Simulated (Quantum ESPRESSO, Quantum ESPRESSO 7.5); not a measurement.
# 2H-WTe2, 1 layer, rectangular cell, stepped through strain along the second axis

Wanted: a table for 2H-WTe2, 1 layer, rectangular cell against strain along the second axis, and what can be fitted to it.

Calculated with Quantum ESPRESSO 7.5; plane-wave DFT, PBE, GBRV ultrasoft pseudopotentials.

This is a report of a sequence of runs, with most program output left out.

## 1. The starting structure

The cell holds 6 atoms: 4 Te and 2 W. Its edges and angles: a = 3.550 Å, b = 6.149 Å, c = 18.984 Å, α = 90.0°, β = 90.0°, γ = 90.0°. It derives from WTe2. Vacuum lies along c.

Set-up: Cell and atoms are first relaxed; each strained cell is then held, the other axis too, and the atoms relax in it. A periodic run with 15 Å of vacuum in the starting cell gives the vacuum levels, and bands follow along a path.

Members -2, -1, 0, 1 and 2 took the same steps and show in the table alone.

## 2. Relaxing cell and ions of the reference

What the set-up leaves free in this member is relaxed.

Input file ref.relax.in:

```
&control
  prefix = 'ref.relax'
  outdir = './out'
  pseudo_dir = './pseudo'
  nstep = 80
  forc_conv_thr = 0.0004
  calculation = 'vc-relax'
  etot_conv_thr = 1e-06
/
&system
  ibrav = 0
  nat = 6
  ntyp = 2
  ecutwfc = 50
  ecutrho = 250
  occupations = 'smearing'
  smearing = 'fd'
  degauss = 0.004
/
&electrons
  conv_thr = 1e-09
  mixing_beta = 0.4
  electron_maxstep = 120
  mixing_mode = 'plain'
/
&ions
/
&cell
  cell_dofree = '2Dxy'
  press_conv_thr = 0.3
/
ATOMIC_SPECIES
  Te  127.6000  te_pbe_v1.uspp.F.UPF
  W   183.8400  w_pbe_v1.2.uspp.F.UPF
CELL_PARAMETERS angstrom
  3.55000000000000 0.00000000000000 0.00000000000000
  0.00000000000000 6.14878036686951 0.00000000000000
  0.00000000000000 0.00000000000000 18.98363184376602
ATOMIC_POSITIONS crystal
  Te  0.999999999900 0.333333333300 0.395077193960
  Te  0.500000000000 0.833333333300 0.395077193960
  W   0.000000000000 0.000000000000 0.500000000000
  W   0.500000000000 0.500000000000 0.500000000000
  Te  0.999999999900 0.333333333300 0.604922806040
  Te  0.500000000000 0.833333333300 0.604922806040
K_POINTS automatic
  8 6 1 0 0 0
```

Run with:

```console
$ OMP_NUM_THREADS=1 mpirun -n 4 pw.x -nk 2 -in ref.relax.in > ref.relax.out
```

It took 18 min on 4 MPI ranks of Arm Neoverse V1, shared host; peak memory 1.7 GiB; 72 min of CPU time.

Step by step:

```tsv
step	energy less that of the first step (eV)	largest force (eV/Å)	volume (Å³)
1	0.0000	1.8799	414.38
2	-0.2848	1.4759	411.81
3	-0.5071	0.9735	409.43
4	-0.6468	0.1034	406.86
5	-0.6522	0.0383	407.70
6	-0.6569	0.0144	408.69
7	-0.6628	0.0002	410.19
8	-0.6697	0.0088	412.43
9	-0.6759	0.0113	415.81
10	-0.6773	0.0056	418.37
11	-0.6773	0.0021	418.43
12	-0.6786	0.0021	418.43
```

```tsv
cell as run	before	after	change
a (Å)	3.550	3.567	+0.5 %
b (Å)	6.149	6.179	+0.5 %
```

The atoms that moved most (Å, along periodic axes as changes of fractional coordinates times the final cell, across vacuum about the mean position):

```tsv
atom	dx	dy	dz	length
Te1	0.000	0.000	0.173	0.173
Te5	0.000	0.000	-0.173	0.173
Te6	0.000	0.000	-0.173	0.173
Te2	0.000	0.000	0.173	0.173
```

 The last row is no step: it is a fresh SCF in the final cell with a new plane-wave basis, -1 meV from the row before.

Read from the output:

| Item | Value |
| --- | --- |
| free energy | -5772.8174 eV |
| Fermi energy | 1.303 eV |

## 3. Relaxing the ions, -4 %

Input file m0.relax.in:

```
&control
  prefix = 'm0.relax'
  outdir = './out'
  pseudo_dir = './pseudo'
  nstep = 40
  forc_conv_thr = 0.0003
  calculation = 'relax'
  tstress = .true.
/
&system
  ibrav = 0
  nat = 6
  ntyp = 2
  ecutwfc = 50
  ecutrho = 250
  occupations = 'smearing'
  smearing = 'fd'
  degauss = 0.002
/
&electrons
  conv_thr = 1e-09
  mixing_beta = 0.4
  electron_maxstep = 120
  mixing_mode = 'plain'
/
&ions
/
ATOMIC_SPECIES
  Te  127.6000  te_pbe_v1.uspp.F.UPF
  W   183.8400  w_pbe_v1.2.uspp.F.UPF
CELL_PARAMETERS angstrom
  3.56721192500000 0.00000000000000 0.00000000000000
  0.00000000000000 5.93182316448000 0.00000000000000
  0.00000000000000 0.00000000000000 18.98363184400000
ATOMIC_POSITIONS crystal
  Te  0.999999999900 0.333329876100 0.404193971000
  Te  0.500000000000 0.833330108800 0.404193965800
  W   0.000000000000 0.000006645800 0.500000000000
  W   0.500000000000 0.500006717600 0.500000000000
  Te  0.999999999900 0.333329876100 0.595806029000
  Te  0.500000000000 0.833330108800 0.595806034200
K_POINTS automatic
  8 6 1 0 0 0
```

Run with:

```console
$ OMP_NUM_THREADS=1 mpirun -n 4 pw.x -nk 2 -in m0.relax.in > m0.relax.out
```

Run time: 8 min. Hardware: 4 MPI ranks; peak memory 1.6 GiB; 32 min of CPU time.

The steps of the relaxation:

```tsv
step	energy less that of the first step (eV)	largest force (eV/Å)
1	0.0000	0.4872
2	-0.0202	0.3127
3	-0.0313	0.1393
4	-0.0337	0.0448
5	-0.0339	0.0302
6	-0.0339	0.0043
```

The atoms that moved most (Å):

```tsv
atom	dx	dy	dz	length
Te1	0.000	0.007	-0.030	0.030
Te5	0.000	0.007	0.030	0.030
Te6	0.000	0.007	0.030	0.030
Te2	0.000	0.007	-0.030	0.030
W4	0.000	-0.015	0.000	0.015
W3	0.000	-0.015	0.000	0.015
```

Final coordinates:

```xyz
6
Lattice="3.5672 0.0000 0.0000 0.0000 5.9318 0.0000 0.0000 0.0000 18.9836" Properties=species:S:1:pos:R:3
Te    3.5672    1.9846    7.6435
Te    1.7836    4.9505    7.6435
W     0.0000   -0.0146    9.4918
W     1.7836    2.9513    9.4918
Te    3.5672    1.9846   11.3401
Te    1.7836    4.9505   11.3401
```

The relaxation lowers the energy by 6 meV an atom.

This step gave:

| Quantity | Value |
| --- | --- |
| free energy | -5772.7051 eV |
| Fermi energy | 1.680 eV |

## 4. SCF with pw.x, -4 %

The self-consistent run of this member.

Input file m0.scf.in:

```
&control
  prefix = 'm0.scf'
  outdir = './out'
  pseudo_dir = './pseudo'
  calculation = 'scf'
  tprnfor = .true.
/
&system
  ibrav = 0
  nat = 6
  ntyp = 2
  ecutwfc = 40
  ecutrho = 200
  occupations = 'smearing'
  smearing = 'fd'
  degauss = 0.002
  nbnd = 30
/
&electrons
  conv_thr = 1e-09
  mixing_beta = 0.4
  electron_maxstep = 120
  mixing_mode = 'plain'
/
ATOMIC_SPECIES
  Te  127.6000  te_pbe_v1.uspp.F.UPF
  W   183.8400  w_pbe_v1.2.uspp.F.UPF
CELL_PARAMETERS angstrom
  3.56721192500000 0.00000000000000 0.00000000000000
  0.00000000000000 5.93182316448000 0.00000000000000
  0.00000000000000 0.00000000000000 18.98363184400000
ATOMIC_POSITIONS crystal
  Te  0.999999999900 0.334565142200 0.402637063000
  Te  0.500000000000 0.834565087700 0.402637046200
  W   0.000000000000 -0.002463594700 0.500000000000
  W   0.500000000000 0.497536468200 0.500000000000
  Te  0.999999999900 0.334565142200 0.597362937000
  Te  0.500000000000 0.834565087700 0.597362953800
K_POINTS automatic
  8 6 1 0 0 0
```

Run with:

```console
$ OMP_NUM_THREADS=1 mpirun -n 4 pw.x -nk 2 -in m0.scf.in > m0.scf.out
```

Wall time 72 s (4 MPI ranks); peak memory 1.2 GiB.

Read from the output:

| Quantity | Value |
| --- | --- |
| free energy | -5772.5639 eV |
| Fermi energy | 1.676 eV |
| valence top, on the run's zero | 1.038 eV |
| conduction bottom, on the run's zero | 2.271 eV |
| gap by band count | 1.233 eV |

## 5. Potential by pp.x, -4 %

plot_num = 11 writes the bare and Hartree potential, from which vacuum levels or, in a crystal, the mean potential are read.

Input file m0.pot.in:

```
&inputpp
  prefix = 'm0.scf'
  outdir = './out'
  filplot = 'm0.pot.dat'
  plot_num = 11
/
```

Run with:

```console
$ OMP_NUM_THREADS=1 mpirun -n 4 pp.x -in m0.pot.in > m0.pot.out
```

Elapsed: 1.3 s, on 4 MPI ranks; peak memory 0.23 GiB; 5 s of CPU time.

Read from the output:

- slope of the potential above: 1.86e-4 eV/Å
- upper vacuum line continued to the top atoms, over the valence top: 4.573 eV
- slope of the potential below: -1.57e-4 eV/Å
- lower vacuum line continued to the bottom atoms, over the valence top: 4.573 eV
- vacuum level at the upper face over the valence top of the mesh: 4.574 eV
- vacuum level at the lower face over the valence top of the mesh: 4.574 eV

Electrostatic potential energy of an electron; zero at the highest filled level of the SCF mesh. Table of potential energy, planar mean by z:

```tsv
z (Å)	potential energy, planar mean (eV)
0.0	4.57
0.5	4.57
1.0	4.57
1.5	4.57
2.0	4.57
2.5	4.57
3.0	4.57
3.5	4.57
4.0	4.57
4.5	4.56
5.0	4.53
5.5	4.40
6.0	3.88
6.5	1.80
7.0	5.39
7.5	20.9
8.0	15.0
8.5	-2.26
9.0	-7.01
9.5	-9.50
10.0	-6.87
10.5	-1.94
11.0	15.7
11.5	20.6
12.0	4.91
12.5	1.92
13.0	3.92
13.5	4.41
14.0	4.53
14.5	4.56
15.0	4.57
15.5	4.57
16.0	4.57
16.5	4.57
17.0	4.57
17.5	4.57
18.0	4.57
18.5	4.57
```

## 6. Bands along a path, -4 %

Bands along a path place the edges.

m0.bands.in, as its differences from the input of step 4:

```diff
@@ -1,7 +1,6 @@
 &control
-  prefix = 'm0.scf'
+  prefix = 'm0.bands'
   outdir = './out'
   pseudo_dir = './pseudo'
-  calculation = 'scf'
-  tprnfor = .true.
+  calculation = 'bands'
 /
@@ -16,6 +15,6 @@
   degauss = 0.002
-  nbnd = 30
+  nbnd = 32
 /
 &electrons
-  conv_thr = 1e-09
+  conv_thr = 1e-07
   mixing_beta = 0.4
@@ -38,3 +37,8 @@
   Te  0.500000000000 0.834565087700 0.597362953800
-K_POINTS automatic
-  8 6 1 0 0 0
+K_POINTS crystal_b
+5
+  0.0000000000 0.0000000000 0.0000000000 12
+  0.5000000000 0.0000000000 0.0000000000 12
+  0.5000000000 0.5000000000 0.0000000000 12
+  0.0000000000 0.5000000000 0.0000000000 12
+  0.0000000000 0.0000000000 0.0000000000 1
```

Run with:

```console
$ cp -r out/m0.scf.save out/m0.bands.save
$ cp out/m0.scf.xml out/m0.bands.xml
$ OMP_NUM_THREADS=1 mpirun -n 4 pw.x -nk 4 -in m0.bands.in > m0.bands.out
```

The job ended after 1.8 min (4 MPI ranks; peak memory 0.58 GiB; 7.2 min of CPU time).

This step gave:

* valence top, on the run's zero: 1.058 eV
* conduction bottom, on the run's zero: 2.239 eV
* gap by band count: 1.182 eV

Band numbers count within the set of bands kept for display. Electronic bands along the path, in eV, zero at the highest filled level of the SCF mesh; v1 is the highest filled band, c1 the lowest empty one:

```tsv
point	v4	v3	v2	v1	c1	c2	c3	c4
Γ	-0.91	-0.73	-0.71	-0.63	1.96	2.04	3.07	3.10
halfway	-1.38	-1.02	-0.66	-0.12	1.52	1.57	1.95	2.19
X	-1.82	-1.82	-0.27	-0.27	1.58	1.58	1.92	1.92
halfway	-1.96	-1.96	-0.30	-0.30	1.77	1.77	1.95	1.95
S	-1.10	-1.10	-0.21	-0.21	1.83	1.83	2.09	2.09
halfway	-1.37	-1.37	-0.56	-0.56	1.25	1.25	2.15	2.15
Y	-1.21	-1.21	-0.91	-0.91	1.55	1.55	2.06	2.06
halfway	-1.16	-0.83	-0.79	-0.69	1.65	1.86	2.50	2.55
Γ	-0.91	-0.73	-0.71	-0.63	1.96	2.04	3.07	3.10
```

Along this path the valence top lies between Γ and X and the conduction bottom between S and Y.

## 7. Relaxing the ions, -3 %

Input file m1.relax.in:

```
&control
  prefix = 'm1.relax'
  outdir = './out'
  pseudo_dir = './pseudo'
  nstep = 40
  forc_conv_thr = 0.0003
  calculation = 'relax'
  tstress = .true.
/
&system
  ibrav = 0
  nat = 6
  ntyp = 2
  ecutwfc = 50
  ecutrho = 250
  occupations = 'smearing'
  smearing = 'fd'
  degauss = 0.002
/
&electrons
  conv_thr = 1e-09
  mixing_beta = 0.4
  electron_maxstep = 120
  mixing_mode = 'plain'
/
&ions
/
ATOMIC_SPECIES
  Te  127.6000  te_pbe_v1.uspp.F.UPF
  W   183.8400  w_pbe_v1.2.uspp.F.UPF
CELL_PARAMETERS angstrom
  3.56721192500000 0.00000000000000 0.00000000000000
  0.00000000000000 5.99361298911000 0.00000000000000
  0.00000000000000 0.00000000000000 18.98363184400000
ATOMIC_POSITIONS crystal
  Te  0.999999999900 0.333329876100 0.404193971000
  Te  0.500000000000 0.833330108800 0.404193965800
  W   0.000000000000 0.000006645800 0.500000000000
  W   0.500000000000 0.500006717600 0.500000000000
  Te  0.999999999900 0.333329876100 0.595806029000
  Te  0.500000000000 0.833330108800 0.595806034200
K_POINTS automatic
  8 6 1 0 0 0
```

Run with:

```console
$ OMP_NUM_THREADS=1 mpirun -n 4 pw.x -nk 2 -in m1.relax.in > m1.relax.out
```

Run time: 8 min. Hardware: 4 MPI ranks; peak memory 1.7 GiB; 32 min of CPU time.

Step by step:

```tsv
step	energy less that of the first step (eV)	largest force (eV/Å)
1	0.0000	0.3563
2	-0.0108	0.2337
3	-0.0169	0.1087
4	-0.0185	0.0325
5	-0.0185	0.0217
6	-0.0186	0.0025
```

The atoms that moved most (Å):

```tsv
atom	dx	dy	dz	length
Te5	0.000	0.005	0.022	0.023
Te1	0.000	0.005	-0.022	0.023
Te2	0.000	0.005	-0.022	0.023
Te6	0.000	0.005	0.022	0.023
W4	0.000	-0.011	0.000	0.011
W3	0.000	-0.011	0.000	0.011
```

The relaxed structure:

```xyz
6
Lattice="3.5672 0.0000 0.0000 0.0000 5.9936 0.0000 0.0000 0.0000 18.9836" Properties=species:S:1:pos:R:3
Te    3.5672    2.0033    7.6509
Te    1.7836    5.0001    7.6509
W     0.0000   -0.0108    9.4918
W     1.7836    2.9860    9.4918
Te    3.5672    2.0033   11.3327
Te    1.7836    5.0001   11.3327
```

The relaxation lowers the energy by 3 meV an atom.

Numbers from this step:

| Item | Value |
| --- | --- |
| free energy | -5772.7546 eV |
| Fermi energy | 1.588 eV |

## 8. Ground state, -3 %

Input file m1.scf.in:

```
&control
  prefix = 'm1.scf'
  outdir = './out'
  pseudo_dir = './pseudo'
  calculation = 'scf'
  tprnfor = .true.
/
&system
  ibrav = 0
  nat = 6
  ntyp = 2
  ecutwfc = 40
  ecutrho = 200
  occupations = 'smearing'
  smearing = 'fd'
  degauss = 0.002
  nbnd = 30
/
&electrons
  conv_thr = 1e-09
  mixing_beta = 0.4
  electron_maxstep = 120
  mixing_mode = 'plain'
/
ATOMIC_SPECIES
  Te  127.6000  te_pbe_v1.uspp.F.UPF
  W   183.8400  w_pbe_v1.2.uspp.F.UPF
CELL_PARAMETERS angstrom
  3.56721192500000 0.00000000000000 0.00000000000000
  0.00000000000000 5.99361298911000 0.00000000000000
  0.00000000000000 0.00000000000000 18.98363184400000
ATOMIC_POSITIONS crystal
  Te  0.999999999900 0.334231521200 0.403028698000
  Te  0.500000000000 0.834231487900 0.403028711700
  W   0.000000000000 -0.001796319100 0.500000000000
  W   0.500000000000 0.498203634100 0.500000000000
  Te  0.999999999900 0.334231521200 0.596971302000
  Te  0.500000000000 0.834231487900 0.596971288300
K_POINTS automatic
  8 6 1 0 0 0
```

Run with:

```console
$ OMP_NUM_THREADS=1 mpirun -n 4 pw.x -nk 2 -in m1.scf.in > m1.scf.out
```

It took 83 s on 4 MPI ranks; peak memory 1.2 GiB.

Read from the output:

- free energy: -5772.6137 eV
- Fermi energy: 1.551 eV
- valence top, on the run's zero: 0.9580 eV
- conduction bottom, on the run's zero: 2.208 eV
- gap by band count: 1.250 eV

## 9. Relaxing the ions, 3 %

Input file m7.relax.in:

```
&control
  prefix = 'm7.relax'
  outdir = './out'
  pseudo_dir = './pseudo'
  nstep = 40
  forc_conv_thr = 0.0003
  calculation = 'relax'
  tstress = .true.
/
&system
  ibrav = 0
  nat = 6
  ntyp = 2
  ecutwfc = 50
  ecutrho = 250
  occupations = 'smearing'
  smearing = 'fd'
  degauss = 0.002
/
&electrons
  conv_thr = 1e-09
  mixing_beta = 0.4
  electron_maxstep = 120
  mixing_mode = 'plain'
/
&ions
/
ATOMIC_SPECIES
  Te  127.6000  te_pbe_v1.uspp.F.UPF
  W   183.8400  w_pbe_v1.2.uspp.F.UPF
CELL_PARAMETERS angstrom
  3.56721192500000 0.00000000000000 0.00000000000000
  0.00000000000000 6.36435193689000 0.00000000000000
  0.00000000000000 0.00000000000000 18.98363184400000
ATOMIC_POSITIONS crystal
  Te  0.999999999900 0.333329876100 0.404193971000
  Te  0.500000000000 0.833330108800 0.404193965800
  W   0.000000000000 0.000006645800 0.500000000000
  W   0.500000000000 0.500006717600 0.500000000000
  Te  0.999999999900 0.333329876100 0.595806029000
  Te  0.500000000000 0.833330108800 0.595806034200
K_POINTS automatic
  8 6 1 0 0 0
```

Run with:

```console
$ OMP_NUM_THREADS=1 mpirun -n 4 pw.x -nk 2 -in m7.relax.in > m7.relax.out
```

Run time: 7.5 min. Hardware: 4 MPI ranks; peak memory 1.8 GiB; 30 min of CPU time.

(Part 1 of 2 ends here.)

[Logs are printed without paths, hosts, clocks, repeated set-up lines and the standing remarks that a program may print on its own settings, such as how far it seeks lower states.]

[Hosts, paths, dates, database ids (printed as entryN), source tags and the programs' standing remarks are cut or masked in the printed files.]

[Maps of the electrostatic potential energy from the unnamed code leave out the sawtooth potential of an applied field or a dipole correction, so their vacuum need not be flat; planar profiles and work functions include it.]
